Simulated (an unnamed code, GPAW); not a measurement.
# Cutoff, mesh and smearing for 1T-CrTe2 monolayer, part 2 of 2

Aim: the settings at which the work function of 1T-CrTe2 monolayer stops moving.

GPAW 26.7.0 and the unnamed code; unnamed-code plane waves; layer without images along its normal, relaxation of atoms and in-plane cell (the session's first sound run).

So far, upper work function (eV): 5.16 in steps 3, 6 and 9.

## (10) Scheme Marzari-Vanderbilt, smearing 0.2

Smearing changes the occupations near the Fermi level, and with them the level itself. Smearing helps the SCF of a metal converge, but it blurs occupations at band edges near the Fermi level.

Contents of run.py:

```python
import json
import numpy as np
from ase import Atoms
from gpaw import GPAW, PW

slab = Atoms(
    ['Te', 'Cr', 'Te'],
    positions=[
        [1.84820, 1.06706, 8.00000],
        [-0.00000, -0.00000, 9.66107],
        [-0.00000, 2.13412, 11.32214]],
    cell=[[3.69641, 0.0, -0.0], [-1.8482, 3.20118, 0.0], [-0.0, 0.0, 19.3221]],
    pbc=[True, True, False],
    magmoms=[0.0, 3.0, 0.0])

slab.calc = GPAW(mode=PW(400), xc='PBE', kpts={'size': (9, 9, 1), 'gamma': True},
                 occupations={'name': 'marzari-vanderbilt', 'width': 0.2}, nbands='140%',
                 convergence={'density': 1e-05}, maxiter=200,
                 poissonsolver={'dipolelayer': 'xy'},
                 symmetry={'tolerance': 1e-3}, txt='slab.txt')
result = {}
energy = slab.get_potential_energy()
fermi = slab.calc.get_fermi_level()
v = slab.calc.get_electrostatic_potential().mean((0, 1)) - fermi
n = slab.calc.get_pseudo_density().mean((0, 1))
L = slab.cell[2, 2]
z = np.arange(len(v)) * L / len(v)
low, high = slab.positions[:, 2].min(), slab.positions[:, 2].max()
below, above = np.interp([low - 5.8, high + 5.8], z, v)
slopes = [np.interp(x, z, np.gradient(v, z)) for x in (low - 5.8, high + 5.8)]
eps = np.array([[slab.calc.get_eigenvalues(k, s) for k in range(len(slab.calc.get_ibz_k_points()))]
                for s in range(slab.calc.get_number_of_spins())]) - fermi
top, bottom = eps[eps < 0].max(), eps[eps > 0].min()
dipole = slab.get_dipole_moment()[2]
print(f'energy {energy:.4f} eV, Fermi level {fermi:.4f} eV, dipole {dipole:.5f} e A')
print(f'potential 5.8 A off the faces, from the Fermi level: lower {below:.4f} eV, upper {above:.4f} eV')
print(f'slope of the potential there: lower {slopes[0]:.5f}, upper {slopes[1]:.5f} eV/A')
print(f'nearest levels on the mesh: {top:.4f} and {bottom:.4f} eV')
print('magnetic moment', round(slab.get_magnetic_moment(), 3))
result.update(energy=energy, fermi=fermi, dipole=dipole, below=below, above=above, slopes=slopes, edges=[top, bottom],
              z=z.tolist(), v=v.tolist(), n=n.tolist(), positions=slab.positions.tolist(),
              forces=slab.get_forces(apply_constraint=False).tolist(), moments=slab.get_magnetic_moments().tolist())
json.dump(result, open('result.json', 'w'))
```

The run is started by

```sh
> OMP_NUM_THREADS=1 OPENBLAS_NUM_THREADS=1 python run.py
```

Numbers from this step:

* dipole along the normal: 2.78e-5 e·Å
* levels nearest the Fermi level on the mesh: -0.03277, 0.01155 eV from the Fermi level
* upper work function: 5.156 eV
* lower work function: 5.163 eV
* site moments: -0.1302, 2.625, -0.1302 μB
* sum of the site moments: 2.364 μB

The upper face's work function is 5.156 eV, against 5.157 eV in the first plane-wave PBE run at this geometry.

## (11) All levels side by side

The series side by side:

```
no.                                      run  upper work function (eV)  lower work function (eV)
  1                                       pw                     5.157                     5.164
  2                               cutoff 700                     5.159                     5.165
  3                             k mesh 14×14                     5.163                     5.170
  4  scheme Marzari-Vanderbilt, smearing 0.2                     5.156                     5.163
```

## (12) Without the dipole layer

The dipole layer is taken out and the cell repeats along the normal.

run.py: that of step 10 with these lines changed.

```diff
@@ -12,3 +12,3 @@
     cell=[[3.69641, 0.0, -0.0], [-1.8482, 3.20118, 0.0], [-0.0, 0.0, 19.3221]],
-    pbc=[True, True, False],
+    pbc=[True, True, True],
     magmoms=[0.0, 3.0, 0.0])
@@ -16,5 +16,4 @@
 slab.calc = GPAW(mode=PW(400), xc='PBE', kpts={'size': (9, 9, 1), 'gamma': True},
-                 occupations={'name': 'marzari-vanderbilt', 'width': 0.2}, nbands='140%',
+                 occupations={'name': 'fermi-dirac', 'width': 0.05}, nbands='140%',
                  convergence={'density': 1e-05}, maxiter=200,
-                 poissonsolver={'dipolelayer': 'xy'},
                  symmetry={'tolerance': 1e-3}, txt='slab.txt')
```

The run finished with changed settings (dipole = false and pbc_z = true); it serves as a test.

Side by side:

```
                    quantity  this run  sound run  difference
    upper work function (eV)    5.1596     5.1570     0.00259
    lower work function (eV)    5.1611     5.1637    -0.00259
sum of the site moments (μB)    2.3548     2.3548     -3.2e-7
```

## (13) Side by side

Results are gathered.

This step: comparison of work functions, dipole (GPAW 26.7.0).

Ladder, by row:

```
   step  code  work function, upper (eV)  work function, lower (eV)  dipole (e Å)
     pw  GPAW                      5.157                      5.164       2.77e-5
ecut200  GPAW                      5.161                      5.167       2.76e-5
ecut300  GPAW                      5.149                      5.156       2.78e-5
ecut700  GPAW                      5.159                      5.165       2.77e-5
     k3  GPAW                       4.93                      4.937       2.75e-5
     k5  GPAW                      5.095                      5.102       2.87e-5
    k14  GPAW                      5.163                       5.17       2.79e-5
  smear  GPAW                      5.156                      5.163       2.78e-5
  nodip  GPAW                       5.16                      5.161       2.77e-5
```

## (14) A changed run

One more run, with changed settings.

This step: GPAW, PAW setups; slab in vacuum (GPAW 26.7.0).

run.py: that of step 12 with these lines changed.

```diff
@@ -12,8 +12,9 @@
     cell=[[3.69641, 0.0, -0.0], [-1.8482, 3.20118, 0.0], [-0.0, 0.0, 19.3221]],
-    pbc=[True, True, True],
+    pbc=[True, True, False],
     magmoms=[0.0, 3.0, 0.0])
 
-slab.calc = GPAW(mode=PW(400), xc='PBE', kpts={'size': (9, 9, 1), 'gamma': True},
+slab.calc = GPAW(mode=PW(140), xc='PBE', kpts={'size': (9, 9, 1), 'gamma': True},
                  occupations={'name': 'fermi-dirac', 'width': 0.05}, nbands='140%',
-                 convergence={'density': 1e-05}, maxiter=200,
+                 convergence={'density': 1e-05}, maxiter=50,
+                 poissonsolver={'dipolelayer': 'xy'},
                  symmetry={'tolerance': 1e-3}, txt='slab.txt')
```

The run finished. A setting was moved off its sound value on purpose, so it serves as a test and not as the result.

The fault put into the input: a cutoff far too low (ecut = 140).

Side by side:

```
                    quantity  this run  sound run  difference
    upper work function (eV)    5.2518     5.1570      0.0948
    lower work function (eV)    5.2586     5.1637      0.0949
sum of the site moments (μB)    2.3717     2.3548      0.0169
```

The two runs differ clearly in the upper work function: 5.25 eV against 5.16 eV.

## (15) Outcome

```json
{
  "work function, upper and lower face": "5.157 and 5.164 eV",
  "dipole along the normal": "2.8e-5 e Å, near the numerical noise"
}
```

What this shows: With plane waves and PBE the work function is 5.16 eV on the upper face and 5.16 eV on the lower. The other smearing (Marzari-Vanderbilt of 0.2 eV in place of Fermi-Dirac of 0.05) moves the two faces by -8.2e-4 and -8.2e-4 eV on the same mesh; a mesh is converged only for its smearing. Over the sound runs of the table the upper face's work function spans 5.156 (smear) to 5.163 eV (k14). One magnetic start was tried; another order may lie lower. The layer's cell and atoms come from the relaxation; spin-orbit coupling and temperature are left out.

[Logs are printed without paths, hosts, clocks, repeated set-up lines and the standing remarks that a program may print on its own settings, such as how far it seeks lower states.]

[Hosts, paths, dates, database ids (printed as entryN), source tags and the programs' standing remarks are cut or masked in the printed files.]
